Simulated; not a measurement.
**NaCoO2 in the alpha-NaFeO2 structure: does it carry moments?**

Several magnetic starts are tried on NaCoO2 in the alpha-NaFeO2 structure.

Method: PBE with U = 2.8 eV on Co d, ortho-atomic projectors; plane waves, U on orthogonalised atomic orbitals unless named otherwise, collinear spin, no spin–orbit coupling.

## Step 1: Starting point

Symmetry: R-3m, No. 166, trigonal system. The conventional cell has a = 2.863 Å, b = 2.863 Å, c = 15.305 Å, α = 90.00°, β = 90.00°, γ = 120.00°. Nearest to Na lie 6 O at 2.28 Å. Nearest to Co lie 6 O at 1.92 Å. Nearest to O lie 3 Co at 1.92 Å and 3 Na at 2.28 Å. alpha-NaFeO2 prototype, lattice guessed from radii. Farther neighbours and most contacts between anions are not listed.

This cell was built for the study (alpha-NaFeO2 prototype, lattice guessed from radii), not taken from an experiment; the compound need not form in this structure.

The cell was relaxed beforehand under PBEsol with U = 3.5 eV on Co d, ortho-atomic projectors, D3(BJ) dispersion, from parallel moments.

## Step 2: Probe run

One run in the crystal's own cell, under PBE with U = 2.8 eV on Co d, ortho-atomic projectors, shows which elements keep a moment. Transition or f elements with 0.3 μB or more enter the spin model; moments induced on other atoms do not.

input.yaml reads:

```yaml
crystal:
  lattice:
    - [1.431747561, 0.826603484, 5.101786557]
    - [-1.431747561, 0.826603484, 5.101786557]
    - [0.0, -1.653256035, 5.101778607]
  atoms:
    - { symbol: Na, position: [0.0, 0.0, 0.0] }
    - { symbol: Co, position: [0.5, 0.5, 0.5], spin: 3.0 }
    - { symbol: O, position: [0.230543589, 0.230543589, 0.230543589] }
    - { symbol: O, position: [0.769456411, 0.769456411, 0.769456411] }
magnetization:
  spin_polarized: true
kpoints:
  mp_grid: { grid: [10, 10, 10] }
hamiltonian:
  xc: pbe
  hubbard:
    sites: [{ species: Co, l: d, u_eff: 2.8 }]
    projectors: ortho-atomic
scf:
  occupations: { method: fermi_dirac, width: 0.05 }
output:
  eigenvalues: true
```

Launch:

```
$ dft run input.yaml --threads 4 --pin off --max-ram 8192MiB --backend cpu --events-out ev --progress --plain --runs-dir out
```

Numbers of over 12 decimals in the logs are rounded to 6 here.

What it wrote:

```text
basis.fft_grid_basis auto: the FFT boxes are laid along the combinations [[1, 0, -1], [0, 1, -1], [0, 0, 1]] of the cell's own vectors, 2.863, 2.863 and 5.363 Å long. The dense box has 20×20×36 points. Along the cell's own vectors, as sized, it would have 36×36×36, 3.24 times as many. Of the 12 symmetry operations that the crystal satisfies within crystal.symmetry.tolerance (time reversal apart; of a slab, those that [...]
Engine: dft, aarch64-unknown-linux-gnu
Pseudopotentials: kind: paw
Pseudopotential: Na, paw, valence charge 9, recommended cutoff 420 eV (normal), Na.paw
Pseudopotential: Co, paw, valence charge 17, recommended cutoff 420 eV (normal), Co.paw
Pseudopotential: O, paw, valence charge 6, recommended cutoff 420 eV (normal), O.paw
Functional definition: PBE
  parameter kappa = 0.804
  parameter beta = 0.066725
  exchange = pbe_x(kappa = kappa, mu = beta*pi^2/3)
  correlation = pbe_c(beta = beta)
Crystal: 4 atoms, lattice volume = 36.228 Å³
Basis set: ecut = 420 eV, 689 PW (Γ), FFT grids on a1−a3, a2−a3, a3
Bands: 25, of which v1, the nominal top of the filled ones, is band 19 counted from 1 (18 counted from 0)
Symmetry: 12 space group operations
Space group: R-3m (ITA 166), of the structure as read, at distance tolerance 3.3e-5 Å
Magnetic group: BNS 166.97 (UNI 1327), of the structure as read, at distance tolerance 3.3e-5 Å
k-points: 116 of 1000
Non-local potential: Na, projectors of the file, l = 0: 3, l = 1: 2, l = 2: 1
Non-local potential: Co, projectors of the file, l = 0: 3, l = 1: 2, l = 2: 3, l = 3: 1
Non-local potential: O, projectors of the file, l = 0: 2, l = 1: 2, l = 2: 1
PAW form: soft (Blöchl's): semilocal exchange-correlation on the pseudo side does not see the compensation charge
PAW one-centre angular grid: Na, 110 points (default); XC on 64 Gauss nodes
PAW one-centre angular grid: Co, 590 points (default); XC on 64 Gauss nodes
PAW one-centre angular grid: O, 110 points (default); XC on 64 Gauss nodes
Initial density: superposition of atomic densities (chi_scale 0.1, normalization cell, long waves kept (reshape's long-wave potential 0.11 eV rms))
Starting moments: Σ|m| = 3 μB on 1 of 4 sites
Initial wavefunctions: pseudopotential atomic-orbital guess
Functional: x = pbe(κ = 0.804, μ = 0.219515), c = pbe(β = 0.066725)
SCF iter   1: F=—  HF=-7745.982705 eV  |F-HF|=—  |Δ(HF+E_count)|=         —  Δρ=2.33e-1 (↑7.12e-2 ↓2.33e-1)  dr2=1.80e1  dr2_m=4.12e0  M=1.128 μB ∫|m|=1.391 μB  β_m=0.30  ethr=3.10e-3  ⟨swp⟩=5.3  Hψ=22461  notcnv=0
preconditioner: auto → Kerker (q_TF=auto, 2.750 Å⁻¹)  [metal: Δε(μ)=0.002 eV  Ē_g=18.021 eV  σ=0.050 eV  W_gap=0.01  n_scr=16 (ndim 8)  ℏωp=32.6 eV  f_vac=0.000  D(μ)=5.01/eV (n_scr^D=68)]
[...]
an SCF from ferromagnetic starting moments (0.00, 3.00, 0.00, 0.00 Bohr magnetons, atom by atom) closed no lower than the state that the run had reached (+962.45 meV in free energy), which stands; the SCF set out from the atoms and, under a Hubbard term, can stand on another filling of the shells than the run's state, so that by this SCF it is not known whether that order lies lower
Symmetry: 4 space group operations
k-points: 282 of 1000
[...]
Starting moments: Σ|m| = 3 μB on 1 of 4 sites; this step starts from the density that it was given
[...]
an SCF along what the orbitals of the run's state read of its open shells (or to have them read: on a GPU, or by another smearing), with 8 of the crystal's symmetry operations given up (282 k-points in place of 116), reached no lower state that the run goes on to. This is no proof of a minimum
WARN: the starting moments were not kept: the SCF closed with an absolute magnetisation of 2.5e-6 μB, where they sum to 3 μB in size (1 site). That is at most 0.1 of that sum. Measured as dr2_m measures the in/out step, that magnetisation stands 6.2e-12 eV from none, at or under the dr2_threshold of 1.0e-7 eV: it is no larger than a step whose dr2_m would equal this threshold. The system may hold no moment; this SCF  [...]
SCF converged after 26 iterations
Magnetization: 0.0000 μB (19.0000 up, 19.0000 down)
Absolute magnetization: 0.0000 μB (∫|ρ↑−ρ↓|, with the PAW one-centre terms)
Spin contamination: 0.0000 ħ² per cell (⟨S²⟩ above its minimum at these occupations)
Per-site moments (μB) at R_I (Å): [(7.684386593964256e-10, 0.941392), (-4.963661656857837e-7, 0.792281), (2.7563591644970706e-7, 0.792281), (2.7563591647427504e-7, 0.792281)]
Free energy (F): -7746.205934 eV
Harris-Foulkes:  -7746.205934 eV  (|F-HF|=1.69e-9)
Internal energy: -7746.205934 eV  (E = F + TS)
E sigma→0 (E₀):  -7746.205934 eV
Fermi energy:    11.629504 eV
--- Per-component energies (eV) ---
  E_band       = -490.139387
  E_kinetic    = 925.936870
  E_local      = -5340.043758  (includes V_loc(G=0)·N_el)
  E_nonlocal   = 666.039244
  E_hartree    = 2151.611621
  E_xc         = -346.693508
  E_vxc        = -445.241623  (∫ρ·V_xc dr)
  E_hubbard    = 1.394954  (on-site DFT+U / exact-exchange correction)
  E_vhub       = -7.673648  (the Hubbard potential's part of the band-sum identity)
  E_paw        = -2091.145077  (= ΣΔE_a)
  E_vpaw       = -592.381806  (= ΣTr[D̂ρ^β])
  E_aug_tail   = 0.004641  (compensation charges beyond the density's cutoff)
  E_ewald      = -3713.310922
  E_smearing   = -0.000000  (= −TS)
  E_closure    = 0.000000  (closes the sum)
  Σ components = -7746.205934   (vs F -7746.205934, Δ=0.00e0)
--- Band table (eV; the first three rows and the last of 232) ---
  k-point 0 ↑: bands = [... 15 lower, 9.0498, 9.3035, 9.3035, 10.1593, 13.6823, 13.6823, 15.6494, 19.7292, ... 2 higher]
  k-point 1 ↑: bands = [... 15 lower, 9.1432, 9.4403, 9.6781, 10.2482, 13.4141, 13.6351, 16.0995, 20.1655, ... 2 higher]
  k-point 2 ↑: bands = [... 15 lower, 9.1084, 9.5552, 9.9316, 10.3191, 12.9448, 13.5584, 17.1688, 20.9628, ... 2 higher]
  k-point 115 ↓: bands = [... 15 lower, 8.9966, 9.2363, 9.2363, 10.3851, 13.7301, 13.7301, 17.4271, 18.7508, ... 2 higher]
Occupation matrices written to <dir>
```

The job ended after 1.7 min (4 threads of Arm Neoverse V1, shared host; peak memory 1.6 GiB; 6.4 min of CPU time).

No atom keeps a moment above 0.05 μB.

The run ends non-magnetic; no element reaches 0.3 μB.

## Step 3: Parallel start

The parallel start is run again with a narrower occupation width, which is kinder to small moments.

input.yaml: that of step 2 with these lines changed.

```diff
@@ -20,3 +20,3 @@
 scf:
-  occupations: { method: fermi_dirac, width: 0.05 }
+  occupations: { method: fermi_dirac, width: 0.04 }
 output:
```

What it wrote:

```text
[...]
Crystal: 4 atoms, lattice volume = 36.228 Å³
Basis set: ecut = 420 eV, 689 PW (Γ), FFT grids on a1−a3, a2−a3, a3
Bands: 25, of which v1, the nominal top of the filled ones, is band 19 counted from 1 (18 counted from 0)
[... 1 set-up line left out ...]
[...]
k-points: 116 of 1000
[...]
Starting moments: Σ|m| = 3 μB on 1 of 4 sites
[...]
SCF iter   1: F=—  HF=-7745.975343 eV  |F-HF|=—  |Δ(HF+E_count)|=         —  Δρ=2.33e-1 (↑7.15e-2 ↓2.33e-1)  dr2=1.81e1  dr2_m=4.15e0  M=1.118 μB ∫|m|=1.389 μB  β_m=0.30  ethr=3.10e-3  ⟨swp⟩=5.1  Hψ=22512  notcnv=0
[...]
SCF iter  25: F=-7746.205934 eV  HF=-7746.205934 eV  |F-HF|=5.63e-10  |Δ(HF+E_count)|=   2.69e-9  Δρ=1.16e-6 (↑1.16e-6 ↓1.05e-6)  dr2=1.35e-9  dr2_m=3.79e-11  M=0.000 μB ∫|m|=0.000 μB  ethr=2.46e-11  ⟨swp⟩=1.0  Hψ=15042  notcnv=0
SCF 1 converged in 25 iterations: F = -7746.205934 eV  dr2 = 1.35e-9
[...]
Symmetry: 1 space group operations
k-points: 504 of 1000 (time reversal used)
[...]
[... 1 set-up line left out ...]
k-points: 282 of 1000
[...]
SCF converged after 25 iterations
Magnetization: 0.0000 μB (19.0000 up, 19.0000 down)
Absolute magnetization: 0.0000 μB (∫|ρ↑−ρ↓|, with the PAW one-centre terms)
[...]
Per-site moments (μB) at R_I (Å): [(-7.251778863023657e-8, 0.941392), (1.3721527988807284e-6, 0.792281), (1.732344295501843e-8, 0.792281), (1.732344294707192e-8, 0.792281)]
Free energy (F): -7746.205934 eV
[...]
Internal energy: -7746.205934 eV  (E = F + TS)
E sigma→0 (E₀):  -7746.205934 eV
Fermi energy:    11.627148 eV
[...]
--- Band table (eV; the first three rows and the last of 232) ---
  k-point 0 ↑: bands = [... 15 lower, 9.0498, 9.3035, 9.3035, 10.1593, 13.6823, 13.6823, 15.6493, 19.7292, ... 2 higher]
  k-point 1 ↑: bands = [... 15 lower, 9.1432, 9.4404, 9.6781, 10.2482, 13.4141, 13.6351, 16.0995, 20.1655, ... 2 higher]
  k-point 2 ↑: bands = [... 15 lower, 9.1084, 9.5552, 9.9316, 10.3191, 12.9448, 13.5584, 17.1688, 20.9628, ... 2 higher]
  k-point 115 ↓: bands = [... 15 lower, 8.9966, 9.2363, 9.2363, 10.3851, 13.7301, 13.7301, 17.4270, 18.7508, ... 2 higher]
Occupation matrices written to <dir>
```

Elapsed: 58 s, on 4 threads; peak memory 1.5 GiB.

No atom keeps a moment above 0.05 μB.

The run ends non-magnetic.

## Step 4: Compensated q=(0,1/2,1/2) +− start

Some crystals lose a parallel moment but keep an opposed one, so this pattern is tried.

input.yaml, the sections that differ from step 3:

```yaml
crystal:
  lattice:
    - [1.431747561, 0.826603484, 5.101786557]
    - [-2.863495122, 1.653206968, 10.203573114]
    - [-1.431747561, -0.826652551, 10.203565164]
  atoms:
    - { symbol: Na, position: [0.0, 0.0, 0.0] }
    - { symbol: Na, position: [0.0, 0.5, 0.0] }
    - { symbol: Co, position: [0.5, 0.0, 0.5], spin: 3.0 }
    - { symbol: Co, position: [0.5, 0.5, 0.5], spin: -3.0 }
    - { symbol: O, position: [0.230543589, 0.0, 0.230543589] }
    - { symbol: O, position: [0.230543589, 0.5, 0.230543589] }
    - { symbol: O, position: [0.769456411, 0.0, 0.769456411] }
    - { symbol: O, position: [0.769456411, 0.5, 0.769456411] }
output:
  eigenvalues: true
  write_density: true
  write_potential: true
  elf: true
  volumetric_format: npy
# magnetization, kpoints, hamiltonian, scf: as in step 3
```

What it wrote:

```text
[...]
Crystal: 8 atoms, lattice volume = 72.456 Å³
Basis set: ecut = 420 eV, 1403 PW (Γ), FFT grids on a1, −2a1+a2, −a2+a3
Bands: 50, of which v1, the nominal top of the filled ones, is band 38 counted from 1 (37 counted from 0)
[... 1 set-up line left out ...]
[...]
k-points: 312 of 1000
[...]
Starting moments: Σ|m| = 6 μB on 2 of 8 sites
[...]
k-point 1 ↑: bands = [... 34 lower, 9.5450, 9.6780, 9.9579, 10.2482, 13.3038, 13.4141, 13.4794, 13.6351, ... 8 higher]
  k-point 2 ↑: bands = [... 34 lower, 9.6151, 9.9316, 10.1803, 10.3191, 12.9448, 13.1772, 13.2731, 13.5583, ... 8 higher]
  k-point 311 ↓: bands = [... 34 lower, 9.9361, 9.9361, 10.4400, 10.4400, 12.6493, 12.6493, 13.5452, 13.5452, ... 8 higher]
Occupation matrices written to <dir>
[key lines of the parts left out:]
SCF converged after 62 iterations
Magnetization: 0.0000 μB (38.0000 up, 38.0000 down)
Free energy (F): -15492.411865 eV
Fermi energy:    11.624397 eV
```

Run time: 7.1 min. Hardware: 4 threads; peak memory 3 GiB.

No atom keeps a moment above 0.05 μB.

The run ends non-magnetic.

## Step 5: Compensated q=(0,0,1/2) +− start

Some crystals lose a parallel moment but keep an opposed one, so this pattern is tried.

This run holds the same structure in another cell (b 10.726 → 5.363 Å, c 10.337 → 10.726 Å, α 15.5 → 31.0°, β 27.2 → 31.0°).

input.yaml, the sections that differ from step 4:

```yaml
crystal:
  lattice:
    - [1.431747561, 0.826603484, 5.101786557]
    - [-1.431747561, 0.826603484, 5.101786557]
    - [0.0, -3.30651207, 10.203557214]
  atoms:
    - { symbol: Na, position: [0.0, 0.0, 0.0] }
    - { symbol: Na, position: [0.0, 0.0, 0.5] }
    - { symbol: Co, position: [0.5, 0.5, 0.25], spin: 3.0 }
    - { symbol: Co, position: [0.5, 0.5, 0.75], spin: -3.0 }
    - { symbol: O, position: [0.230543589, 0.230543589, 0.1152717945] }
    - { symbol: O, position: [0.230543589, 0.230543589, 0.6152717945] }
    - { symbol: O, position: [0.769456411, 0.769456411, 0.3847282055] }
    - { symbol: O, position: [0.769456411, 0.769456411, 0.8847282055] }
kpoints:
  mp_grid: { grid: [10, 10, 5] }
output:
  eigenvalues: true
# magnetization, hamiltonian, scf: as in step 4
```

What it wrote:

```text
[...]
Crystal: 8 atoms, lattice volume = 72.456 Å³
Basis set: ecut = 420 eV, 1407 PW (Γ), FFT grids on a1−a2, a2, −a1−a2+a3
Bands: 50, of which v1, the nominal top of the filled ones, is band 38 counted from 1 (37 counted from 0)
[... 1 set-up line left out ...]
[...]
k-points: 141 of 500
[...]
Starting moments: Σ|m| = 6 μB on 2 of 8 sites
[...]
k-point 1 ↑: bands = [... 34 lower, 9.6107, 9.6780, 10.0075, 10.2481, 13.0546, 13.4141, 13.5951, 13.6350, ... 8 higher]
  k-point 2 ↑: bands = [... 34 lower, 9.8722, 9.9315, 10.2267, 10.3191, 12.8356, 12.9447, 13.5488, 13.5583, ... 8 higher]
  k-point 140 ↓: bands = [... 34 lower, 9.8610, 9.9073, 10.2107, 10.4907, 12.8877, 12.8959, 13.5660, 13.5880, ... 8 higher]
Occupation matrices written to <dir>
[key lines of the parts left out:]
SCF converged after 62 iterations
Magnetization: 0.0000 μB (38.0000 up, 38.0000 down)
Free energy (F): -15492.411955 eV
Fermi energy:    11.627084 eV
```

Wall time 4.6 min (4 threads); peak memory 4.7 GiB; 18 min of CPU time.

No atom keeps a moment above 0.05 μB.

The run ends non-magnetic.

## Step 6: Results

| Item | Value |
| --- | --- |
| start “parallel +” | non-magnetic |
| start “compensated q=(0,1/2,1/2) +−” | non-magnetic |
| start “compensated q=(0,0,1/2) +−” | non-magnetic |

NaCoO2 in the alpha-NaFeO2 structure keeps no moment at this level from any start that finished. The cell was built from a prototype and relaxed; a distortion that needs a larger cell, or another structure that the compound may prefer, is not captured.

[Logs and program files are shortened in this print: banners, set-up blocks, solver, clock and traceback lines can be left out without a mark of their own.]

[Logs are printed without paths, hosts, clocks, repeated set-up lines and the standing remarks that a program may print on its own settings, such as how far it seeks lower states.]

[Hosts, paths, dates, database ids (printed as entryN), source tags and the programs' standing remarks are cut or masked in the printed files.]

[Where a cell is said to come from a database of computed structures, the database is the Materials Project.]
